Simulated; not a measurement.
Records of electronic-structure calculations.

```
MgSn7Se8 (Mg on 12 % of the Sn sites, one arrangement): unfolded bands
1.0
     0.00000   -5.94888   -5.94888
     5.94888    5.94888    0.00000
     5.94888    0.00000    5.94888
Sn Mg Se
7 1 8
Direct
  0.50000 0.00000 0.00000
  0.50000 0.50000 0.00000
  0.50000 0.00000 0.50000
  0.50000 0.50000 0.50000
  0.00000 0.50000 0.00000
  0.00000 0.00000 0.50000
  0.00000 0.50000 0.50000
  0.00000 0.00000 0.00000
  0.24110 0.24110 0.24110
  0.24110 0.75890 0.24110
  0.24110 0.24110 0.75890
  0.25000 0.75000 0.75000
  0.75000 0.25000 0.25000
  0.75890 0.75890 0.24110
  0.75890 0.24110 0.75890
  0.75890 0.75890 0.75890
# method: DFT, LDA, plane-wave PAW, default files, scalar-relativistic
# program: unnamed code
# settings of one run: cutoff 420 eV, 4×4×4 k-mesh, Fermi-Dirac occupations, smearing width 0.02 eV, photon energies (21.2, 40.8, 900, 1486.7, 5950) eV, gaussian fwhm 0.1 eV, lorentzian fwhm at zero 0.05 eV, sample temperature 300 K, light linear, analyser angle 10 deg from the beam (unpolarised) or the polarisation (linear), emission gaussian fwhm 0.5 eV, DOS method Gaussian, spectral half width 0.15 eV, supercell matrix ([-2, 0, 0], [0, 0, 2], [0, 2, 0]), paw, PAW set soft 2
# cost: 2 runs, 60 s in all on 4 threads of Arm Neoverse V2, shared host (the runs of this entry)
# notes: The structure was built from a prototype and need not be the compound’s stable phase. At 1486.7 eV the valence spectrum has its highest listed peaks within 13 eV at 0.9 eV (Se 4p), 2.6 eV (Se 4p), 3.2 eV (Se 4p), 7.6 eV (Sn 5s) and 12.9 eV (Se 4s), and the deeper Sn 4d line at 21.6 eV is higher still (without the spin–orbit splitting that a measurement shows). Spin–orbit coupling is left out, which matters for the heavy atoms here.
# least gap of the main run, on its meshes and path: under 0.05 eV or none
# weight of the stored levels near the edges (6 eV each way at most) held by levels of under half a state: 37 %, in 14.1 levels a point
# strongest listed peak within 13 eV of the zero, at 1486.7 eV: 12.9 eV binding, mostly Se 4s
# strongest listed peak within 13 eV of the zero, at 21.2 eV: 2.6 eV binding, mostly Se 4p
```

[Logs are printed without paths, hosts, clocks, repeated set-up lines and the standing remarks that a program may print on its own settings, such as how far it seeks lower states.]

[Hosts, paths, dates, database ids (printed as entryN), source tags and the programs' standing remarks are cut or masked in the printed files.]

[Maps of the electrostatic potential energy from the program leave out the sawtooth potential of an applied field or a dipole correction, so their vacuum need not be flat; work functions include it.]
